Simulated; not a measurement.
# H on Ta(100): change of the work function

How does H on the hollow site change the work function of Ta(100) as the layer fills?

Calculated with an electronic-structure code; plane-wave DFT, RPBE, built-in PAW, in the first sound run; inputs show where later runs differ.

## (1) The structure

The cell holds 5 atoms: 5 Ta. Cell: a = 3.310 Å, b = 3.310 Å, c = 24.620 Å, α = 90.0°, β = 90.0°, γ = 90.0°. Vacuum lies along c.

## (2) The clean slab

The bare slab comes first, as the zero from which every change is counted. The two lowest layers are held at bulk places and the upper ones relax. The dipole correction removes the false field that a one-sided slab makes across the periodic vacuum, so each face gets a flat vacuum level of its own.

input.yaml reads:

```yaml
crystal:
  lattice:
    - [3.31, 0.0, 0.0]
    - [0.0, 3.31, 0.0]
    - [0.0, 0.0, 24.62]
  atoms:
    - { symbol: Ta, position: [0.0, 0.0, 0.3655564582] }
    - { symbol: Ta, position: [0.5, 0.5, 0.4327782291] }
    - { symbol: Ta, position: [0.0, 0.0, 0.5] }
    - { symbol: Ta, position: [0.5, 0.5, 0.5672217709] }
    - { symbol: Ta, position: [0.0, 0.0, 0.6344435418] }
kpoints:
  mp_grid: { grid: [9, 9, 1] }
hamiltonian:
  xc: rpbe
scf:
  occupations: { method: fermi_dirac, width: 0.1 }
  convergence: { dr2_threshold: 1.0e-08 }
efield:
  axis: 3
  dipole_correction: true
  ramp_position: 0.97
  ramp_width: 0.06
relax:
  f_tol: 0.02
  max_steps: 60
  constraints: [{ sites: [0, 1] }]
output:
  write_potential: true
  write_density: true
  volumetric_format: npy
```

On the command line:

```sh
dft run input.yaml --threads 4 --pin off --max-ram 12288MiB --backend cpu --events-out ev --progress --plain --runs-dir out
```

Numbers of over 12 decimals in the logs are rounded to 6 here.

Log:

```text
Engine: dft, aarch64-unknown-linux-gnu
Pseudopotentials: kind: paw
Pseudopotential: Ta, paw, valence charge 13, recommended cutoff 420 eV (normal), Ta.paw
Functional definition: RPBE
  parameter kappa = 0.804
  parameter beta = 0.066725
  exchange = rpbe_x(kappa = kappa, mu = beta*pi^2/3)
  correlation = pbe_c(beta = beta)
Crystal: 5 atoms, lattice volume = 269.739 Å³
Basis set: ecut = 420 eV, 5323 PW (Γ), exchange–correlation on 48×48×360 points (8 copies of the dense FFT grid, shifted against one another)
Bands: 39, of which v1, the nominal top of the filled ones, is band 33 counted from 1 (32 counted from 0)
Symmetry: 8 space group operations
k-points: 15 of 81
Non-local potential: Ta, projectors of the file, l = 0: 3, l = 1: 2, l = 2: 2, l = 3: 1
PAW form: soft (Blöchl's): semilocal exchange-correlation on the pseudo side does not see the compensation charge
PAW frozen core: Ta, regenerated for the run's functional, and the local potential with it (the file was generated under x = pbe(κ = 0.804, μ = 0.219515), c = pbe(β = 0.066725))
PAW one-centre angular grid: Ta, 590 points (default); XC on 64 Gauss nodes
Initial density: superposition of atomic densities (neutral atoms: chi_scale 0, normalization atom), corrected by the library's trained network
Initial wavefunctions: pseudopotential atomic-orbital guess
Functional: x = rpbe, c = pbe(β = 0.066725)
SCF iter   1: F=—  HF=-49720.703390 eV  |F-HF|=—  |Δ(HF+E_count)|=         —  Δρ=7.91e-3  dr2=2.35e0  ethr=1.77e-3  p=-0.000 e·Å  D=-5.18e-14 V/Å  ΔV_dip=0.00 eV  dr2_dipole=5.46e-8  V_vac-E_F(+/−)=3.96/3.96 eV  ⟨swp⟩=8.3  Hψ=2781  notcnv=0
efield: sawtooth ramp at fractional position 0.9700 (set: `efield.ramp_position`, or a place that a band, a saddle search or an elastic batch's reference lends), width 0.0600; the density the first Hamiltonian is built on has a dipole p = -0.000 e·Å; the dipole correction subtracts the counter field D = -5.18e-14 V/Å, which shifts the + side's vacuum level by +0.00 eV against the − side's; the planar-averaged density in the ramp window peaks in size at 2.5e-5 e/Å³
preconditioner: auto → LDOS  [metal: Δε(μ)=0.033 eV  Ē_g=3.342 eV  σ=0.100 eV  W_gap=0.08  n_scr=44 (ndim 8)  ℏωp=11.3 eV  f_vac=0.563  D(μ)=4.93/eV (n_scr^D=14)  β→1.0]
SCF iter   2: F=—  HF=-49720.637330 eV  |F-HF|=—  |Δ(HF+E_count)|=   6.61e-2  Δρ=4.55e-3  dr2=7.83e-1  ethr=1.77e-3  p=-0.000 e·Å  D=-7.91e-6 V/Å  ΔV_dip=0.00 eV  dr2_dipole=4.20e-9  V_vac-E_F(+/−)=3.71/3.71 eV  ⟨swp⟩=3.2  Hψ=883  notcnv=0
SCF iter   3: F=—  HF=-49720.612837 eV  |F-HF|=—  |Δ(HF+E_count)|=   2.45e-2  Δρ=7.13e-4  dr2=3.14e-3  ethr=1.20e-3  p=-0.000 e·Å  D=-8.21e-6 V/Å  ΔV_dip=0.00 eV  dr2_dipole=5.55e-10  V_vac-E_F(+/−)=3.80/3.80 eV  ⟨swp⟩=2.4  Hψ=670  notcnv=0
SCF iter   4: F=—  HF=-49720.614217 eV  |F-HF|=—  |Δ(HF+E_count)|=   1.38e-3  Δρ=2.87e-4  dr2=6.51e-4  ethr=4.83e-6  p=-0.000 e·Å  D=-2.55e-6 V/Å  ΔV_dip=0.00 eV  dr2_dipole=2.42e-10  V_vac-E_F(+/−)=3.80/3.80 eV  ⟨swp⟩=2.8  Hψ=860  notcnv=0
SCF iter   5: F=—  HF=-49720.614283 eV  |F-HF|=—  |Δ(HF+E_count)|=   6.65e-5  Δρ=8.62e-5  dr2=7.37e-5  ethr=1.00e-6  p=-0.000 e·Å  D=-1.52e-6 V/Å  ΔV_dip=0.00 eV  dr2_dipole=4.99e-11  V_vac-E_F(+/−)=3.81/3.81 eV  ⟨swp⟩=2.0  Hψ=773  notcnv=0
SCF iter   6: F=—  HF=-49720.614280 eV  |F-HF|=—  |Δ(HF+E_count)|=   2.64e-6  Δρ=2.54e-5  dr2=1.72e-5  ethr=1.13e-7  p=-0.000 e·Å  D=-7.03e-7 V/Å  ΔV_dip=0.00 eV  dr2_dipole=2.83e-11  V_vac-E_F(+/−)=3.82/3.82 eV  ⟨swp⟩=2.1  Hψ=795  notcnv=0
SCF iter   7: F=—  HF=-49720.614279 eV  |F-HF|=—  |Δ(HF+E_count)|=   1.82e-6  Δρ=9.80e-6  dr2=7.36e-7  ethr=2.64e-8  p=-0.000 e·Å  D=-6.77e-8 V/Å  ΔV_dip=0.00 eV  dr2_dipole=1.00e-12  V_vac-E_F(+/−)=3.82/3.82 eV  ⟨swp⟩=2.1  Hψ=772  notcnv=0
SCF iter   8: F=—  HF=-49720.614350 eV  |F-HF|=—  |Δ(HF+E_count)|=   7.15e-5  Δρ=2.55e-6  dr2=3.33e-8  ethr=1.13e-9  p=0.000 e·Å  D=3.36e-9 V/Å  ΔV_dip=-0.00 eV  dr2_dipole=1.02e-13  V_vac-E_F(+/−)=3.82/3.82 eV  ⟨swp⟩=2.5  Hψ=1045  notcnv=0
SCF iter   9: F=-49720.614350 eV  HF=-49720.614350 eV  |F-HF|=3.35e-9  |Δ(HF+E_count)|=   5.25e-8  Δρ=7.70e-7  dr2=4.61e-9  ethr=1.54e-11  p=0.000 e·Å  D=2.20e-9 V/Å  ΔV_dip=-0.00 eV  dr2_dipole=6.44e-14  V_vac-E_F(+/−)=3.82/3.82 eV  ⟨swp⟩=11.4  Hψ=4492  notcnv=0
SCF 1 converged in 9 iterations: F = -49720.614350 eV  dr2 = 4.61e-9
  greatest PAW one-centre occupation: 0.999 electrons in one spin orbital (limit 2), on the Ta atom at site 3 (counted from 0), in its partial waves of l = 0
relax step   1: F+E_penalty+E_count = -49720.61435008 eV  Δ(F+E_penalty+E_count) = +0.000e0 eV  max|allowed force component| = 1.437e0 eV/Å  Δτ_max = 0.0000 Å  (9 SCF iters, accepted)
Initial density: handed on by an earlier stage of this run
Initial wavefunctions: those handed on with the density
SCF iter   1: F=—  HF=-49720.981109 eV  |F-HF|=—  |Δ(HF+E_count)|=         —  Δρ=1.62e-2  dr2=8.08e0  ethr=3.10e-3  p=-0.000 e·Å  D=-1.82e-7 V/Å  ΔV_dip=0.00 eV  dr2_dipole=1.58e0  V_vac-E_F(+/−)=3.92/3.92 eV  ⟨swp⟩=6.7  Hψ=1731  notcnv=0
efield: sawtooth ramp at fractional position 0.9700 (set: `efield.ramp_position`, or a place that a band, a saddle search or an elastic batch's reference lends), width 0.0600; the density the first Hamiltonian is built on has a dipole p = -0.000 e·Å; the dipole correction subtracts the counter field D = -1.82e-7 V/Å, which shifts the + side's vacuum level by +0.00 eV against the − side's; the planar-averaged density in the ramp window peaks in size at 1.4e-6 e/Å³
preconditioner: auto → LDOS  [metal: Δε(μ)=0.038 eV  Ē_g=3.364 eV  σ=0.100 eV  W_gap=0.09  n_scr=44 (ndim 8)  ℏωp=11.3 eV  f_vac=0.567  D(μ)=5.02/eV (n_scr^D=14)  β→1.0]
SCF iter   2: F=—  HF=-49720.689292 eV  |F-HF|=—  |Δ(HF+E_count)|=   2.92e-1  Δρ=6.95e-3  dr2=7.40e-1  ethr=3.10e-3  p=0.010 e·Å  D=6.54e-3 V/Å  ΔV_dip=-0.16 eV  dr2_dipole=5.38e-3  V_vac-E_F(+/−)=3.72/3.88 eV  ⟨swp⟩=3.2  Hψ=1018  notcnv=0
SCF iter   3: F=—  HF=-49720.648213 eV  |F-HF|=—  |Δ(HF+E_count)|=   4.11e-2  Δρ=2.59e-3  dr2=1.11e-1  ethr=1.14e-3  p=0.010 e·Å  D=6.43e-3 V/Å  ΔV_dip=-0.16 eV  dr2_dipole=1.85e-3  V_vac-E_F(+/−)=3.69/3.85 eV  ⟨swp⟩=2.8  Hψ=898  notcnv=0
SCF iter   4: F=—  HF=-49720.638055 eV  |F-HF|=—  |Δ(HF+E_count)|=   1.02e-2  Δρ=3.85e-4  dr2=1.79e-3  ethr=1.70e-4  p=0.013 e·Å  D=8.49e-3 V/Å  ΔV_dip=-0.21 eV  dr2_dipole=1.07e-4  V_vac-E_F(+/−)=3.63/3.84 eV  ⟨swp⟩=2.3  Hψ=789  notcnv=0
[...]
SCF iter   3: F=—  HF=-49720.740309 eV  |F-HF|=—  |Δ(HF+E_count)|=   2.55e-2  Δρ=1.22e-3  dr2=3.70e-2  ethr=9.13e-4  p=0.015 e·Å  D=1.00e-2 V/Å  ΔV_dip=-0.25 eV  dr2_dipole=4.93e-3  V_vac-E_F(+/−)=3.59/3.84 eV  ⟨swp⟩=2.5  Hψ=790  notcnv=0
SCF iter   4: F=—  HF=-49720.737440 eV  |F-HF|=—  |Δ(HF+E_count)|=   2.87e-3  Δρ=2.04e-4  dr2=4.70e-4  ethr=5.70e-5  p=0.014 e·Å  D=9.33e-3 V/Å  ΔV_dip=-0.23 eV  dr2_dipole=4.41e-5  V_vac-E_F(+/−)=3.61/3.84 eV  ⟨swp⟩=2.0  Hψ=765  notcnv=0
SCF iter   5: F=—  HF=-49720.737335 eV  |F-HF|=—  |Δ(HF+E_count)|=   1.05e-4  Δρ=8.43e-5  dr2=8.19e-5  ethr=7.23e-7  p=0.012 e·Å  D=8.30e-3 V/Å  ΔV_dip=-0.20 eV  dr2_dipole=2.52e-6  V_vac-E_F(+/−)=3.63/3.84 eV  ⟨swp⟩=3.0  Hψ=944  notcnv=0
SCF iter   6: F=—  HF=-49720.737308 eV  |F-HF|=—  |Δ(HF+E_count)|=   2.72e-5  Δρ=2.62e-5  dr2=9.91e-6  ethr=1.26e-7  p=0.012 e·Å  D=7.81e-3 V/Å  ΔV_dip=-0.19 eV  dr2_dipole=2.71e-6  V_vac-E_F(+/−)=3.64/3.84 eV  ⟨swp⟩=2.1  Hψ=769  notcnv=0
SCF iter   7: F=—  HF=-49720.737384 eV  |F-HF|=—  |Δ(HF+E_count)|=   7.65e-5  Δρ=5.80e-6  dr2=2.70e-7  ethr=1.52e-8  p=0.011 e·Å  D=7.50e-3 V/Å  ΔV_dip=-0.18 eV  dr2_dipole=1.28e-8  V_vac-E_F(+/−)=3.65/3.84 eV  ⟨swp⟩=2.1  Hψ=807  notcnv=0
SCF iter   8: F=—  HF=-49720.737384 eV  |F-HF|=—  |Δ(HF+E_count)|=   1.99e-7  Δρ=2.51e-6  dr2=2.75e-8  ethr=4.16e-10  p=0.011 e·Å  D=7.45e-3 V/Å  ΔV_dip=-0.18 eV  dr2_dipole=1.25e-9  V_vac-E_F(+/−)=3.65/3.84 eV  ⟨swp⟩=2.5  Hψ=1092  notcnv=0
SCF iter   9: F=-49720.737385 eV  HF=-49720.737385 eV  |F-HF|=1.41e-9  |Δ(HF+E_count)|=   2.31e-8  Δρ=9.10e-7  dr2=5.96e-9  ethr=1.54e-11  p=0.011 e·Å  D=7.43e-3 V/Å  ΔV_dip=-0.18 eV  dr2_dipole=3.82e-10  V_vac-E_F(+/−)=3.65/3.84 eV  ⟨swp⟩=11.4  Hψ=4467  notcnv=0
SCF 3 converged in 9 iterations: F = -49720.737385 eV  dr2 = 5.96e-9
relax step   3: F+E_penalty+E_count = -49720.73738451 eV  Δ(F+E_penalty+E_count) = -9.968e-2 eV  max|allowed force component| = 7.030e-2 eV/Å  Δτ_max = 0.1163 Å  (9 SCF iters, accepted)
SCF iter   1: F=—  HF=-49720.738097 eV  |F-HF|=—  |Δ(HF+E_count)|=         —  Δρ=7.41e-4  dr2=2.04e-2  ethr=4.56e-4  p=0.011 e·Å  D=7.43e-3 V/Å  ΔV_dip=-0.18 eV  dr2_dipole=3.98e-3  V_vac-E_F(+/−)=3.65/3.84 eV  ⟨swp⟩=1.7  Hψ=854  notcnv=0
efield: sawtooth ramp at fractional position 0.9700 (set: `efield.ramp_position`, or a place that a band, a saddle search or an elastic batch's reference lends), width 0.0600; the density the first Hamiltonian is built on has a dipole p = 0.011 e·Å; the dipole correction subtracts the counter field D = 7.43e-3 V/Å, which shifts the + side's vacuum level by -0.18 eV against the − side's; the planar-averaged density in the ramp window peaks in size at 4.5e-6 e/Å³
preconditioner: auto → LDOS  [metal: Δε(μ)=0.017 eV  Ē_g=3.315 eV  σ=0.100 eV  W_gap=0.04  n_scr=44 (ndim 8)  ℏωp=11.3 eV  f_vac=0.566  D(μ)=4.89/eV (n_scr^D=14)  β→1.0]
SCF iter   2: F=—  HF=-49720.737769 eV  |F-HF|=—  |Δ(HF+E_count)|=   3.27e-4  Δρ=3.62e-4  dr2=4.17e-3  ethr=3.14e-5  p=0.011 e·Å  D=7.16e-3 V/Å  ΔV_dip=-0.18 eV  dr2_dipole=3.28e-5  V_vac-E_F(+/−)=3.66/3.84 eV  ⟨swp⟩=1.0  Hψ=705  notcnv=0
SCF iter   3: F=—  HF=-49720.737608 eV  |F-HF|=—  |Δ(HF+E_count)|=   1.61e-4  Δρ=1.07e-4  dr2=3.18e-4  ethr=6.41e-6  p=0.011 e·Å  D=7.47e-3 V/Å  ΔV_dip=-0.18 eV  dr2_dipole=3.98e-5  V_vac-E_F(+/−)=3.65/3.84 eV  ⟨swp⟩=2.0  Hψ=665  notcnv=0
SCF iter   4: F=—  HF=-49720.737594 eV  |F-HF|=—  |Δ(HF+E_count)|=   1.40e-5  Δρ=1.85e-5  dr2=4.55e-6  ethr=4.90e-7  p=0.011 e·Å  D=7.53e-3 V/Å  ΔV_dip=-0.19 eV  dr2_dipole=1.50e-7  V_vac-E_F(+/−)=3.65/3.84 eV  ⟨swp⟩=2.1  Hψ=769  notcnv=0
SCF iter   5: F=—  HF=-49720.737649 eV  |F-HF|=—  |Δ(HF+E_count)|=   5.47e-5  Δρ=6.86e-6  dr2=5.42e-7  ethr=7.01e-9  p=0.011 e·Å  D=7.60e-3 V/Å  ΔV_dip=-0.19 eV  dr2_dipole=1.33e-8  V_vac-E_F(+/−)=3.65/3.84 eV  ⟨swp⟩=2.9  Hψ=941  notcnv=0
SCF iter   6: F=—  HF=-49720.737649 eV  |F-HF|=—  |Δ(HF+E_count)|=   1.04e-7  Δρ=2.29e-6  dr2=8.29e-8  ethr=8.34e-10  p=0.011 e·Å  D=7.64e-3 V/Å  ΔV_dip=-0.19 eV  dr2_dipole=3.34e-8  V_vac-E_F(+/−)=3.65/3.84 eV  ⟨swp⟩=2.1  Hψ=767  notcnv=0
SCF iter   7: F=-49720.737649 eV  HF=-49720.737649 eV  |F-HF|=1.18e-9  |Δ(HF+E_count)|=   1.14e-8  Δρ=6.40e-7  dr2=3.17e-9  ethr=1.54e-11  p=0.011 e·Å  D=7.66e-3 V/Å  ΔV_dip=-0.19 eV  dr2_dipole=9.16e-10  V_vac-E_F(+/−)=3.65/3.84 eV  ⟨swp⟩=9.5  Hψ=4626  notcnv=0
SCF 4 converged in 7 iterations: F = -49720.737649 eV  dr2 = 3.17e-9
relax step   4: F+E_penalty+E_count = -49720.73764907 eV  Δ(F+E_penalty+E_count) = -2.646e-4 eV  max|allowed force component| = 6.443e-3 eV/Å  Δτ_max = 0.0100 Å  (7 SCF iters, accepted)
NSCF: frozen V_eff on 15 k-points
the band table was solved once a step of the walk had ended and its energy, with any forces and stress, was formed, with the checks that follow a solve (2662 applications of the Hamiltonian). They found nothing against the state; the energy, forces and stress were not computed again (output.eigenvalues in the input reference)
WARN: The output density's exchange-correlation potential varies sharply where the density is thin. Do not read a vacuum level from v_tot or v_xc, or from such a field of the output density. On a cell that repeats whose density bears no net charge and no dipole along the vacuum's axis use v_es (v_loc + v_h of the components); under efield.dipole_correction with no amplitude use v_es + v_field, which holds any externa [...]
SCF converged after 7 iterations
Free energy (F): -49720.737649 eV
Harris-Foulkes:  -49720.737649 eV  (|F-HF|=1.18e-9)
Internal energy: -49720.572836 eV  (E = F + TS)
E sigma→0 (E₀):  -49720.655243 eV
Entropy (-TS):   -0.164813 eV (-32.963 meV/atom)
Fermi energy:    4.026148 eV
Dipole field:    D = 0.007699 V/Å  (p = 0.011477 e·Å, saw-weighted, corrected)
Work function:   Φ+ = 3.6485 eV   Φ− = 3.8381 eV
Levels:          The Fermi level and band energies are counted from a zero that moves with the ramp; work functions are not
--- Per-component energies (eV) ---
  E_band       = -1492.615626
  E_kinetic    = 1819.091786
  E_local      = -66652.226504  (includes V_loc(G=0)·N_el)
  E_nonlocal   = 68.903331
  E_hartree    = 32420.715008
  E_xc         = -1087.981451
  E_vxc        = -1011.453062  (∫ρ·V_xc dr)
  E_paw        = -42042.891230  (= ΣΔE_a)
  E_vpaw       = -558.348088  (= ΣTr[D̂ρ^β])
  E_aug_tail   = 0.000727  (compensation charges beyond the density's cutoff)
  E_efield     = 0.000044  (sawtooth field / dipole correction)
  E_vefield    = -0.003229  (∫n·V_field dr)
  E_ewald      = 25753.954586
  E_core_change = -0.139133  (= ΣΔE_core)
  E_smearing   = -0.164813  (= −TS)
  E_closure    = -0.000000  (closes the sum)
  Σ components = -49720.737649   (vs F -49720.737649, Δ=0.00e0)
--- Forces (eV/Å), atoms counted from 1 ---
  atom   1  Ta    -0.00000000     0.00000000     1.16359862
  atom   2  Ta     0.00000000     0.00000000    -1.15722321
  atom   3  Ta     0.00000000     0.00000000     0.00297544
  atom   4  Ta    -0.00000000     0.00000000    -0.00291385
  atom   5  Ta     0.00000000     0.00000000    -0.00644254
  max |Σ_I F_I| component: 5.55e-6 eV/Å
--- Band table (eV; the first three rows and the last of 15) ---
  k-point 0: bands = [... 29 lower, 4.0449, 4.4675, 4.4675, 4.6687, 4.6687, 4.6830, 5.0663, 5.1491, ... 2 higher]
  k-point 1: bands = [... 29 lower, 3.9778, 4.0495, 4.2262, 4.2925, 4.6884, 4.7483, 4.8269, 5.0278, ... 2 higher]
  k-point 2: bands = [... 29 lower, 3.3869, 3.6126, 3.7918, 4.2423, 4.3329, 4.4898, 5.1222, 5.4147, ... 2 higher]
  k-point 14: bands = [... 29 lower, 2.7546, 2.8098, 3.6686, 3.8380, 5.6192, 5.7458, 5.9604, 5.9645, ... 2 higher]
--- Relaxed structure (4 steps of the walk, 4 accepted, 0 SCFs on fresh bases) ---
  F+E_penalty+E_count = -49720.73764907 eV   max|allowed force component| = 6.443e-3 eV/Å
  atoms:
    - { symbol: Ta, position: [0.0, 0.0, 0.3655564582] }
    - { symbol: Ta, position: [0.5, 0.5, 0.4327782291] }
    - { symbol: Ta, position: [0, 0.0, 0.501475] }
    - { symbol: Ta, position: [0.5, 0.5, 0.570892] }
    - { symbol: Ta, position: [0, 0.0, 0.630644] }
```

Elapsed: 12 s, on 4 threads of Arm Neoverse V2, shared host; peak memory 0.59 GiB.

The steps of the relaxation:

```csv
step,energy less that of the first step (eV),largest force component (eV/Å)
1,0.0000,1.4372
2,-0.0234,1.6087
3,-0.1230,0.0703
4,-0.1233,0.0064
```

Forces are held to the 8 operations that the run works with; a distortion that breaks them can't arise in this run.

The atoms that moved most (Å):

```csv
atom,dx,dy,dz,length
Ta5,0.000,0.000,-0.094,0.094
Ta4,0.000,0.000,0.090,0.090
Ta3,0.000,0.000,0.036,0.036
```

Final coordinates:

```xyz
5
Lattice="3.3100 0.0000 0.0000 0.0000 3.3100 0.0000 0.0000 0.0000 24.6200" Properties=species:S:1:pos:R:3
Ta    0.0000    0.0000    9.0000
Ta    1.6550    1.6550   10.6550
Ta    0.0000    0.0000   12.3463
Ta    1.6550    1.6550   14.0554
Ta    0.0000    0.0000   15.5265
```

This step gave:

* energy at zero smearing: -49720.6552 eV
* work function, upper face: 3.649 eV
* work function, lower face: 3.838 eV
* dipole along the normal: 0.01148 e·Å
* step between the vacuum levels: -0.1896 eV

Running mean over 1.655 Å of the planar mean; the ramp of the sawtooth is left out. Electron's electrostatic potential energy less the Fermi level against z:

```csv
z (Å),electron's electrostatic potential energy less the Fermi level (eV)
3.5,3.84
4.0,3.84
4.5,3.83
5.0,3.82
5.5,3.79
6.0,3.71
6.5,3.48
7.0,2.85
7.5,1.10
8.0,-2.72
8.5,-7.34
9.0,-9.86
9.5,-10.3
10.0,-10.2
10.5,-10.1
11.0,-9.98
11.5,-9.89
12.0,-9.97
12.5,-9.95
13.0,-9.74
13.5,-9.83
14.0,-10.5
14.5,-11.6
15.0,-11.8
15.5,-10.5
16.0,-7.59
16.5,-2.93
17.0,0.917
17.5,2.68
18.0,3.30
18.5,3.52
19.0,3.60
19.5,3.63
20.0,3.64
20.5,3.65
21.0,3.65
21.5,3.65
```

The relaxation took 4 steps and lowered the energy by 0.12 eV; the largest force on the free atoms ends at 0.0064 eV/Å.

The work function of the upper face is 3.65 eV.

[end of part 1 of 4]

[Logs are printed without paths, hosts, clocks, repeated set-up lines and the standing remarks that a program may print on its own settings, such as how far it seeks lower states.]

[Hosts, paths, dates, database ids (printed as entryN), source tags and the programs' standing remarks are cut or masked in the printed files.]

[Maps of the electrostatic potential energy from the program leave out the sawtooth potential of an applied field or a dipole correction, so their vacuum need not be flat; planar profiles and work functions include it.]
